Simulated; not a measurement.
# Straining BaTiO3 (Barioperovskite): density functionals against G0W0, part 2 of 3

Wanted: gap changes of BaTiO3 (Barioperovskite) under several strains (per length; ions relaxed at each).

A semilocal functional, HSE06 and G0W0, plane waves, PAW. Known limits of the many-body steps: not at the basis limit; no spin-orbit coupling; coarse k mesh.

So far. Step 3 (Unstrained: G0W0): The gap on the mesh goes from 2.18 eV to 3.92 eV, a correction of +1.74 eV. Between the two edge states, bare exchange in place of the xc potential would open the gap by 12.67 eV, and correlation takes back 10.93 eV. Step 4 (Unstrained: HSE06): The gap stands +1.54 eV against LDA.

### Step 5. Hydrostatic +2.0 %: LDA

This step: DFT, LDA, plane waves, PAW; PAW set soft_1.

The cell differs from the one that the last finished run ended in (a 3.986 → 4.065 Å, b 4.018 → 4.098 Å, c 4.018 → 4.098 Å).

input.yaml reads:

```yaml
crystal:
  lattice:
    - [4.06521, 0.0, 0.0]
    - [0.0, 2.893638, 2.902053]
    - [0.0, -2.893638, 2.902053]
  atoms:
    - { symbol: Ba, position: [0.0, 0.0145380597, 0.0145380597] }
    - { symbol: Ti, position: [0.5, 0.5288834529, 0.5288834529] }
    - { symbol: O, position: [0.0, 0.4895681477, 0.4895681477] }
    - { symbol: O, position: [0.5, 0.4911432341, 0.9727471055] }
    - { symbol: O, position: [0.5, 0.9727471055, 0.4911432341] }
kpoints:
  mp_grid: { grid: [6, 6, 6] }
  band_path:
    path:
      - [0.0, 0.0, 0.0]
      - [0.0, 0.5, 0.5]
      - [0.5, 0.0, 0.0]
      - [0.5, 0.49855227, -0.49855227]
      - [0.5, 0.50144773, 0.49855227]
    npoints: 1
hamiltonian:
  xc: lda
  pseudopotentials: { kind: paw, paw: { folder: soft_1 }, xc_functional: pbe }
scf:
  occupations: { method: fermi_dirac, width: 0.02 }
  n_extra_bands: 5
output:
  eigenvalues: true
```

Started as:

```bash
> dft run input.yaml --threads 3 --pin off --max-ram 92160MiB --backend cuda --events-out ev --progress --plain --runs-dir out --devices 1 --max-vram 13GiB
```

Numbers of over 12 decimals in the logs are rounded to 6 here.

The program printed:

```text
[...]
GPUs: using 1 of 1 available (devices: 1).
[...]
GPU FFT provider: cuFFT
GPU libraries: cuBLAS 13.8.2, cuFFT 12.4.0, cuSOLVER 12.3.4
Crystal: 5 atoms, lattice volume = 68.275 Å³
Basis set: ecut = 420 eV, 1357 PW (Γ)
Bands: 25, of which v1, the nominal top of the filled ones, is band 20 counted from 1 (19 counted from 0)
Symmetry: 4 space group operations
[...]
k-points: 52 of 216 (time reversal used)
[...]
GPU buffer pool allocated for 27000 grid points (all kernels)
[...]
SCF iter   1: F=—  HF=-9904.929595 eV  |F-HF|=—  |Δ(HF+E_count)|=         —  Δρ=5.82e-2  dr2=2.11e0  ethr=3.10e-3  ⟨swp⟩=8.4  Hψ=6900  notcnv=0
[...]
SCF iter   8: F=-9904.351852 eV  HF=-9904.351852 eV  |F-HF|=8.00e-9  |Δ(HF+E_count)|=   2.66e-8  Δρ=4.26e-6  dr2=1.49e-8  ethr=2.50e-10  ⟨swp⟩=8.2  Hψ=3933  notcnv=0
SCF 1 converged in 8 iterations: F = -9904.351852 eV  dr2 = 1.49e-8
[...]
SCF converged after 8 iterations
Free energy (F): -9904.351852 eV
[...]
Internal energy: -9904.351852 eV  (E = F + TS)
E sigma→0 (E₀):  -9904.351852 eV
Fermi energy:    10.225910 eV
[...]
--- Band table (eV; the first three rows and the last of 52) ---
  k-point 0: bands = [... 16 lower, 7.8411, 8.3243, 8.4261, 8.5189, 11.4047, 11.6066, 11.8472, 13.3572, ... 1 higher]
  k-point 1: bands = [... 16 lower, 7.7330, 8.1529, 8.2306, 8.4356, 11.4953, 11.8671, 11.9796, 13.4082, ... 1 higher]
  k-point 2: bands = [... 16 lower, 7.4209, 7.6298, 8.0685, 8.2991, 11.5553, 12.4588, 12.4862, 13.4119, ... 1 higher]
  k-point 51: bands = [... 16 lower, 6.6798, 8.7610, 8.9838, 9.0324, 13.1058, 13.2512, 13.3436, 15.1845, ... 1 higher]
```

Wall time 8.4 s (1 × NVIDIA H100 80GB HBM3 (shared by 6 runs) with 3 threads of AMD EPYC 7R13 (Zen 3), shared host); peak memory 0.9 GiB; 8.3 s of CPU time.

This step gave:

- gap: 2.372 eV
- valence top at: A_0
- conduction bottom at: Γ
- least direct gap: 2.886 eV

The gap is indirect, with the least direct gap 0.51 eV higher.

### Step 6. Hydrostatic +2.0 %: G0W0

This step: G0W0 on LDA, plane waves, PAW; PAW set soft_1.

input.yaml, the sections that differ from step 5:

```yaml
kpoints:
  mp_grid: { grid: [4, 4, 4] }
scf:
  occupations: { method: fixed }
gw:
  n_empty_bands: 242
  ecut_chi: 140
  qp_bands: [v2, c2]
  qp_kpoints: band_edges
  screening: { model: contour_deformation }
# crystal, hamiltonian: as in step 5
# output: removed
```

The program printed:

```text
GPUs: using 1 of 1 available (devices: 1).
[...]
GPU FFT provider: cuFFT
GPU libraries: cuBLAS 13.8.2, cuFFT 12.4.0, cuSOLVER 12.3.4
Crystal: 5 atoms, lattice volume = 68.275 Å³
Basis set: ecut = 420 eV, 1357 PW (Γ)
Bands: 25, of which v1, the nominal top of the filled ones, is band 20 counted from 1 (19 counted from 0)
Symmetry: 4 space group operations
[...]
k-points: 21 of 64 (time reversal used)
[...]
1    22     12.1666   -13.9836    -6.5103   -22.0192  0.7184    13.7473    13.6920  root
[...]
20    19      8.9822   -25.5729     4.5767   -20.7187  0.7189     8.7033     8.7047  root
    20    20      9.0313   -25.6183     4.5826   -20.7588  0.7191     8.7530     8.7544  root
    20    21     13.1067   -14.5060    -7.5250   -23.5687  0.6871    14.7276    14.6443  root
    20    22     13.2527   -14.6860    -7.4174   -23.6903  0.6913    14.9239    14.8397  root
[key lines of the parts left out:]
SCF converged after 9 iterations
Free energy (F): -9904.351585 eV
Fermi energy:    9.031262 eV
```

Wall time 46 s (1 × NVIDIA H100 80GB HBM3 (shared by 6 runs) with 3 threads); peak memory 1.4 GiB.

This step gave:

```
bands summed                                 : 262
RPA ε∞ on this mesh (eigenvalues)            : 4.872, 5.501, 5.614
plane waves in the screening matrix          : 251
G0W0 gap on the mesh                         : 4.179 eV
k of the valence top                         : -0.5, -0.5, -0.5
k of the conduction bottom                   : 0, 0, 0
starting gap on the mesh                     : 2.374 eV
least direct G0W0 gap on the computed points : 4.674 eV
```

The gap on the mesh goes from 2.37 eV to 4.18 eV, a correction of +1.80 eV. Between the two edge states, bare exchange in place of the xc potential would open the gap by 12.65 eV, and correlation takes back 10.84 eV.

### Step 7. Hydrostatic +2.0 %: HSE06

This step: DFT, HSE06, plane waves, PAW; PAW set soft_1.

input.yaml: that of step 6 with these lines changed.

```diff
@@ -13,12 +13,21 @@
   mp_grid: { grid: [4, 4, 4] }
+  band_path:
+    path:
+      - [0.0, 0.0, 0.0]
+      - [0.0, 0.5, 0.5]
+      - [0.5, 0.0, 0.0]
+      - [0.5, 0.49855227, -0.49855227]
+      - [0.5, 0.50144773, 0.49855227]
+    npoints: 1
 hamiltonian:
-  xc: lda
-  pseudopotentials: { kind: paw, paw: { folder: soft_1 }, xc_functional: pbe }
+  xc: hse06
+  pseudopotentials: { kind: paw, paw: { folder: soft_1 } }
 scf:
   occupations: { method: fixed }
-gw:
-  n_empty_bands: 242
-  ecut_chi: 140
-  qp_bands: [v2, c2]
-  qp_kpoints: band_edges
-  screening: { model: contour_deformation }
+  n_extra_bands: 5
+output:
+  eigenvalues: true
+  write_density: true
+  write_potential: true
+  elf: true
+  volumetric_format: npy
```

The program printed:

```text
[...]
GPUs: using 1 of 1 available (devices: 1).
[...]
GPU FFT provider: cuFFT
GPU libraries: cuBLAS 13.8.2, cuFFT 12.4.0, cuSOLVER 12.3.4
Crystal: 5 atoms, lattice volume = 68.275 Å³
Basis set: ecut = 420 eV, 1357 PW (Γ)
Bands: 25, of which v1, the nominal top of the filled ones, is band 20 counted from 1 (19 counted from 0)
Symmetry: 4 space group operations
[...]
k-points: 21 of 64 (time reversal used)
[...]
Fermi energy:    8.406802 eV
[...]
--- Band table (eV; the first three rows and the last of 21) ---
  k-point 0: bands = [... 16 lower, 7.1275, 7.7285, 7.7717, 7.8492, 12.3268, 12.5141, 12.7557, 14.1635, ... 1 higher]
  k-point 1: bands = [... 16 lower, 6.8859, 7.1928, 7.5226, 7.6913, 12.4496, 13.1367, 13.1478, 14.2221, ... 1 higher]
  k-point 2: bands = [... 16 lower, 6.5944, 6.6943, 7.3420, 7.5337, 12.5141, 13.7845, 13.8067, 14.2097, ... 1 higher]
  k-point 20: bands = [... 16 lower, 5.9211, 8.1125, 8.3560, 8.4068, 14.2037, 14.3282, 14.4685, 16.1928, ... 1 higher]
[key lines of the parts left out:]
Free energy (F): -10163.581689 eV
```

Elapsed: 31 s, on 1 × NVIDIA H100 80GB HBM3 (shared by 6 runs) with 3 threads; peak memory 1.2 GiB; 21 s of CPU time.

Numbers from this step:

| Item | Value |
| --- | --- |
| gap | 3.920 eV |
| valence top at | A_0 |
| conduction bottom at | Γ |
| least direct gap | 4.478 eV |

The gap stands +1.55 eV against LDA.

### Step 8. Hydrostatic +1.0 %: LDA

This step: DFT, LDA, plane waves, PAW; PAW set soft_1.

The cell differs from the one that the last finished run ended in (a 4.065 → 4.025 Å, b 4.098 → 4.058 Å, c 4.098 → 4.058 Å).

input.yaml reads:

```yaml
crystal:
  lattice:
    - [4.025355, 0.0, 0.0]
    - [0.0, 2.865269, 2.8736015]
    - [0.0, -2.865269, 2.8736015]
  atoms:
    - { symbol: Ba, position: [0.0, 0.011526107, 0.011526107] }
    - { symbol: Ti, position: [0.5, 0.525776329, 0.525776329] }
    - { symbol: O, position: [0.0, 0.4905268089, 0.4905268089] }
    - { symbol: O, position: [0.5, 0.4918708844, 0.9771798707] }
    - { symbol: O, position: [0.5, 0.9771798707, 0.4918708844] }
kpoints:
  mp_grid: { grid: [6, 6, 6] }
  band_path:
    path:
      - [0.0, 0.0, 0.0]
      - [0.0, 0.5, 0.5]
      - [0.5, 0.0, 0.0]
      - [0.5, 0.49855227, -0.49855227]
      - [0.5, 0.50144773, 0.49855227]
    npoints: 1
hamiltonian:
  xc: lda
  pseudopotentials: { kind: paw, paw: { folder: soft_1 }, xc_functional: pbe }
scf:
  occupations: { method: fermi_dirac, width: 0.02 }
  n_extra_bands: 5
output:
  eigenvalues: true
```

The program printed:

```text
[...]
GPUs: using 1 of 1 available (devices: 1).
[...]
GPU FFT provider: cuFFT
GPU libraries: cuBLAS 13.8.2, cuFFT 12.4.0, cuSOLVER 12.3.4
Crystal: 5 atoms, lattice volume = 66.287 Å³
Basis set: ecut = 420 eV, 1317 PW (Γ)
Bands: 25, of which v1, the nominal top of the filled ones, is band 20 counted from 1 (19 counted from 0)
Symmetry: 4 space group operations
[...]
--- Band table (eV; the first three rows and the last of 52) ---
  k-point 0: bands = [... 16 lower, 8.2584, 8.8260, 8.8849, 8.9762, 11.7044, 11.9051, 12.1017, 13.8076, ... 1 higher]
  k-point 1: bands = [... 16 lower, 8.1161, 8.5562, 8.7180, 8.8931, 11.8019, 12.2004, 12.2911, 13.8473, ... 1 higher]
  k-point 2: bands = [... 16 lower, 7.7801, 7.9800, 8.5325, 8.7283, 11.8656, 12.8550, 12.8774, 13.8440, ... 1 higher]
  k-point 51: bands = [... 16 lower, 7.0843, 9.2094, 9.3897, 9.4257, 13.6132, 13.7270, 13.8062, 15.7574, ... 1 higher]
[key lines of the parts left out:]
SCF converged after 7 iterations
Free energy (F): -9904.483606 eV
Fermi energy:    10.574599 eV
```

The job ended after 9.8 s (1 × NVIDIA H100 80GB HBM3 (shared by 6 runs) with 3 threads; peak memory 0.9 GiB).

Numbers from this step:

```yaml
gap: 2.279 eV
valence_top_at: k = (-0.500, -0.500, -0.500)
conduction_bottom_at: Γ
least_direct_gap: 2.728 eV
```

The gap is indirect, with the least direct gap 0.45 eV higher.

### Step 9. Hydrostatic +1.0 %: G0W0

This step: G0W0 on LDA, plane waves, PAW; PAW set soft_1.

input.yaml, the sections that differ from step 8:

```yaml
kpoints:
  mp_grid: { grid: [4, 4, 4] }
scf:
  occupations: { method: fixed }
gw:
  n_empty_bands: 242
  ecut_chi: 140
  qp_bands: [v2, c2]
  qp_kpoints: band_edges
  screening: { model: contour_deformation }
# crystal, hamiltonian: as in step 8
# output: removed
```

The program printed:

```text
GPUs: using 1 of 1 available (devices: 1).
[...]
GPU FFT provider: cuFFT
GPU libraries: cuBLAS 13.8.2, cuFFT 12.4.0, cuSOLVER 12.3.4
Crystal: 5 atoms, lattice volume = 66.287 Å³
Basis set: ecut = 420 eV, 1317 PW (Γ)
Bands: 25, of which v1, the nominal top of the filled ones, is band 20 counted from 1 (19 counted from 0)
Symmetry: 4 space group operations
[...]
k-points: 21 of 64 (time reversal used)
[...]
1    22     12.5330   -14.0232    -6.5018   -22.0259  0.7200    14.0872    14.0339  root
[...]
20    19      9.3882   -25.6595     4.5945   -20.7985  0.7201     9.1205     9.1218  root
    20    20      9.4246   -25.6905     4.5971   -20.8281  0.7202     9.1581     9.1594  root
    20    21     13.6137   -14.5650    -7.5955   -23.6736  0.6855    15.2088    15.1268  root
    20    22     13.7281   -14.7183    -7.5061   -23.7806  0.6891    15.3676    15.2843  root
[key lines of the parts left out:]
SCF converged after 9 iterations
Free energy (F): -9904.482128 eV
Fermi energy:    9.424634 eV
```

Run time: 23 s. Hardware: 1 × NVIDIA H100 80GB HBM3 (shared by 6 runs) with 3 threads; peak memory 1.3 GiB; 27 s of CPU time.

Numbers from this step:

```yaml
bands_summed: 262
rpa_eps_infinity_on_this_mesh_eigenvalues: 5.116, 5.668, 5.768
plane_waves_in_the_screening_matrix: 251
g0w0_gap_on_the_mesh: 4.050 eV
k_of_the_valence_top: -0.5, -0.5, -0.5
k_of_the_conduction_bottom: 0, 0, 0
starting_gap_on_the_mesh: 2.280 eV
least_direct_g0w0_gap_on_the_computed_points: 4.477 eV
```

The gap on the mesh goes from 2.28 eV to 4.05 eV, a correction of +1.77 eV. Between the two edge states, bare exchange in place of the xc potential would open the gap by 12.65 eV, and correlation takes back 10.88 eV.

### Step 10. Hydrostatic +1.0 %: HSE06

This step: DFT, HSE06, plane waves, PAW; PAW set soft_1.

input.yaml: that of step 9 with these lines changed.

```diff
@@ -13,12 +13,17 @@
   mp_grid: { grid: [4, 4, 4] }
+  band_path:
+    path:
+      - [0.0, 0.0, 0.0]
+      - [0.0, 0.5, 0.5]
+      - [0.5, 0.0, 0.0]
+      - [0.5, 0.49855227, -0.49855227]
+      - [0.5, 0.50144773, 0.49855227]
+    npoints: 1
 hamiltonian:
-  xc: lda
-  pseudopotentials: { kind: paw, paw: { folder: soft_1 }, xc_functional: pbe }
+  xc: hse06
+  pseudopotentials: { kind: paw, paw: { folder: soft_1 } }
 scf:
   occupations: { method: fixed }
-gw:
-  n_empty_bands: 242
-  ecut_chi: 140
-  qp_bands: [v2, c2]
-  qp_kpoints: band_edges
-  screening: { model: contour_deformation }
+  n_extra_bands: 5
+output:
+  eigenvalues: true
```

The program printed:

```text
[...]
GPUs: using 1 of 1 available (devices: 1).
[...]
GPU FFT provider: cuFFT
GPU libraries: cuBLAS 13.8.2, cuFFT 12.4.0, cuSOLVER 12.3.4
Crystal: 5 atoms, lattice volume = 66.287 Å³
Basis set: ecut = 420 eV, 1317 PW (Γ)
Bands: 25, of which v1, the nominal top of the filled ones, is band 20 counted from 1 (19 counted from 0)
Symmetry: 4 space group operations
[...]
k-points: 21 of 64 (time reversal used)
[...]
Fermi energy:    8.792322 eV
[...]
--- Band table (eV; the first three rows and the last of 21) ---
  k-point 0: bands = [... 16 lower, 7.5443, 8.2234, 8.2338, 8.3052, 12.6133, 12.7966, 12.9954, 14.5947, ... 1 higher]
  k-point 1: bands = [... 16 lower, 7.2525, 7.5539, 7.9885, 8.1316, 12.7446, 13.4897, 13.4968, 14.6397, ... 1 higher]
  k-point 2: bands = [... 16 lower, 6.9414, 7.0278, 7.7833, 7.9453, 12.8139, 14.2008, 14.2268, 14.6206, ... 1 higher]
  k-point 20: bands = [... 16 lower, 6.3226, 8.5588, 8.7539, 8.7923, 14.7150, 14.8114, 14.9319, 16.7650, ... 1 higher]
[key lines of the parts left out:]
Free energy (F): -10163.640949 eV
```

Run time: 29 s. Hardware: 1 × NVIDIA H100 80GB HBM3 (shared by 6 runs) with 3 threads; peak memory 1.2 GiB.

This step gave:

| Quantity | Value |
| --- | --- |
| gap | 3.821 eV |
| valence top at | A_0 |
| conduction bottom at | Γ |
| least direct gap | 4.308 eV |

The gap stands +1.54 eV against LDA.

### Step 11. Uniaxial along z -0.5 %: LDA

This step: DFT, LDA, plane waves, PAW; PAW set soft_1.

The cell differs from the one that the last finished run ended in (a 4.025 → 3.986 Å, b 4.058 → 4.008 Å, c 4.058 → 4.008 Å, α 89.8 → 90.1°).

input.yaml reads:

```yaml
crystal:
  lattice:
    - [3.9855, 0.0, 0.0]
    - [0.0, 2.8369, 2.83092425]
    - [0.0, -2.8369, 2.83092425]
  atoms:
    - { symbol: Ba, position: [0.0, 0.0082563473, 0.0082563473] }
    - { symbol: Ti, position: [0.5, 0.5211629014, 0.5211629014] }
    - { symbol: O, position: [0.0, 0.4918949905, 0.4918949905] }
    - { symbol: O, position: [0.5, 0.4929117493, 0.9826540116] }
    - { symbol: O, position: [0.5, 0.9826540116, 0.4929117493] }
kpoints:
  mp_grid: { grid: [6, 6, 6] }
  band_path:
    path:
      - [0.0, 0.0, 0.0]
      - [0.0, 0.5, 0.5]
      - [0.5, 0.0, 0.0]
      - [0.5, 0.49855227, -0.49855227]
      - [0.5, 0.50144773, 0.49855227]
    npoints: 1
hamiltonian:
  xc: lda
  pseudopotentials: { kind: paw, paw: { folder: soft_1 }, xc_functional: pbe }
scf:
  occupations: { method: fermi_dirac, width: 0.02 }
  n_extra_bands: 5
output:
  eigenvalues: true
```

The program printed:

```text
[...]
GPUs: using 1 of 1 available (devices: 1).
[...]
GPU FFT provider: cuFFT
GPU libraries: cuBLAS 13.8.2, cuFFT 12.4.0, cuSOLVER 12.3.4
Crystal: 5 atoms, lattice volume = 64.015 Å³
Basis set: ecut = 420 eV, 1237 PW (Γ)
Bands: 25, of which v1, the nominal top of the filled ones, is band 20 counted from 1 (19 counted from 0)
Symmetry: 4 space group operations
[...]
--- Band table (eV; the first three rows and the last of 52) ---
  k-point 0: bands = [... 16 lower, 8.7274, 9.4641, 9.4886, 9.5663, 12.0671, 12.2249, 12.3794, 14.3410, ... 1 higher]
  k-point 1: bands = [... 16 lower, 8.5577, 9.0718, 9.3336, 9.4695, 12.1587, 12.5876, 12.6570, 14.3675, ... 1 higher]
  k-point 2: bands = [... 16 lower, 8.1991, 8.4140, 9.1153, 9.2623, 12.2230, 13.3354, 13.3523, 14.3619, ... 1 higher]
  k-point 51: bands = [... 16 lower, 7.5997, 9.7647, 9.8812, 9.9114, 14.2300, 14.3128, 14.3744, 16.4960, ... 1 higher]
[key lines of the parts left out:]
SCF converged after 7 iterations
Free energy (F): -9904.588725 eV
Fermi energy:    10.999297 eV
```

The job ended after 6.5 s (1 × NVIDIA H100 80GB HBM3 (shared by 6 runs) with 3 threads; peak memory 0.9 GiB).

Numbers from this step:

- gap: 2.156 eV
- valence top at: A_0
- conduction bottom at: Γ
- least direct gap: 2.501 eV

The gap is indirect, with the least direct gap 0.35 eV higher.

### Step 12. Uniaxial along z -0.5 %: G0W0

This step: G0W0 on LDA, plane waves, PAW; PAW set soft_1.

input.yaml, the sections that differ from step 11:

```yaml
kpoints:
  mp_grid: { grid: [4, 4, 4] }
scf:
  occupations: { method: fixed }
gw:
  n_empty_bands: 242
  ecut_chi: 140
  qp_bands: [v2, c2]
  qp_kpoints: band_edges
  screening: { model: contour_deformation }
# crystal, hamiltonian: as in step 11
# output: removed
```

The program printed:

```text
GPUs: using 1 of 1 available (devices: 1).
[...]
GPU FFT provider: cuFFT
GPU libraries: cuBLAS 13.8.2, cuFFT 12.4.0, cuSOLVER 12.3.4
Crystal: 5 atoms, lattice volume = 64.015 Å³
Basis set: ecut = 420 eV, 1237 PW (Γ)
Bands: 25, of which v1, the nominal top of the filled ones, is band 20 counted from 1 (19 counted from 0)
Symmetry: 4 space group operations
[...]
k-points: 21 of 64 (time reversal used)
[...]
1    22     12.9702   -14.0672    -6.5008   -22.0332  0.7209    14.4862    14.4355  root
[...]
20    19      9.8803   -25.7545     4.6202   -20.8840  0.7206     9.6289     9.6300  root
    20    20      9.9110   -25.7742     4.6207   -20.9040  0.7207     9.6603     9.6614  root
    20    21     14.2294   -14.6315    -7.6980   -23.8020  0.6818    15.7829    15.7019  root
    20    22     14.3127   -14.7473    -7.6347   -23.8870  0.6847    15.9012    15.8177  root
[key lines of the parts left out:]
SCF converged after 9 iterations
Free energy (F): -9904.585540 eV
Fermi energy:    9.911020 eV
```

Elapsed: 18 s, on 1 × NVIDIA H100 80GB HBM3 (shared by 6 runs) with 3 threads; peak memory 1.4 GiB; 26 s of CPU time.

Numbers from this step:

| Property | Result |
| --- | --- |
| bands summed | 262 |
| RPA ε∞ on this mesh (eigenvalues) | 5.492, 5.936, 6.018 |
| plane waves in the screening matrix | 251 |
| G0W0 gap on the mesh | 3.881 eV |
| k of the valence top | -0.5, -0.5, -0.5 |
| k of the conduction bottom | 0, 0, 0 |
| starting gap on the mesh | 2.155 eV |
| least direct G0W0 gap on the computed points | 4.205 eV |

The gap on the mesh goes from 2.15 eV to 3.88 eV, a correction of +1.73 eV. Between the two edge states, bare exchange in place of the xc potential would open the gap by 12.69 eV, and correlation takes back 10.96 eV.

(Part 2 of 3 ends here.)

[Paths, hosts, dates, memory and timing lines, banners, echoed tables and standing remarks are left out of the program output.]

[Logs are printed without paths, hosts, clocks, repeated set-up lines and the standing remarks that a program may print on its own settings, such as how far it seeks lower states.]

[Runs of the session that timed out or met a known fault of the program may be left out.]

[Cells called generated may have been cut or substituted from an entry of the Crystallography Open Database or the Materials Project.]

[Hosts, paths, dates, database ids (printed as entryN), source tags and the programs' standing remarks are cut or masked in the printed files.]
